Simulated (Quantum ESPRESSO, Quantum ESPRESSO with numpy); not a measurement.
Entries from a set of simulations; values are calculated unless marked as measured.

**Band extrema and thermoelectric coefficients of InP**

It takes space group F-43m (No. 216, cubic). Conventional cell: a = 5.859 Å, b = 5.859 Å, c = 5.859 Å, α = 90.00°, β = 90.00°, γ = 90.00°. Nearest to P lie 4 In at 2.54 Å. Nearest to In lie 4 P at 2.54 Å. Farther neighbours are not listed.

```yaml
method: DFT PBEsol, scalar-relativistic, plane waves, GBRV ultrasoft pseudopotentials
program: Quantum ESPRESSO 7.5 and Quantum ESPRESSO with numpy post-processing
settings_of_one_run: cutoff 40 Ry, 10×10×10 k-mesh, fixed occupations, SCF threshold 1.00e-11 Ry
cost: 6 runs, 37 s in all on 8 MPI ranks of Intel Xeon at 2.60GHz (Ice Lake), shared host (the runs of this entry)
notes: The valence top is 3-fold degenerate, so holes have several branches whose masses depend on direction. Spin–orbit coupling, left out here, would split a branch off, which lowers the hole density of states and the p-type Seebeck coefficient. Semilocal functionals usually give gaps that are too small, and light masses that are too light along with them. Spin–orbit coupling is left out, which can shift and split bands of the heavier elements.
gap: 0.597 eV, direct
valence_band_maximum: Γ
conduction_band_minimum: Γ
electron_masses_m: 0.0476, 0.0476, 0.0476
hole_masses_along_100_from_the_top_branch_down_m: 0.422, 0.422, 0.0474
hole_masses_along_111_from_the_top_branch_down_m: 0.951, 0.951, 0.0422
seebeck_coefficient_at_300_k_p_type_1e19_cm_minus3_x_y_z: 358, 358, 358 µV/K
```

InP has a direct gap of 0.60 eV at this level, from Γ to Γ, with conductivity masses of 0.048 mₑ (from the curvature) for electrons and 0.47 mₑ (thermal average) for holes. The conduction valley is nearly isotropic.

[Launcher and loader lines and one remark on files are left out of these logs.]

[Logs are printed without paths, hosts, clocks, repeated set-up lines and the standing remarks that a program may print on its own settings, such as how far it seeks lower states.]

[Hosts, paths, dates, database ids (printed as entryN), source tags and the programs' standing remarks are cut or masked in the printed files.]
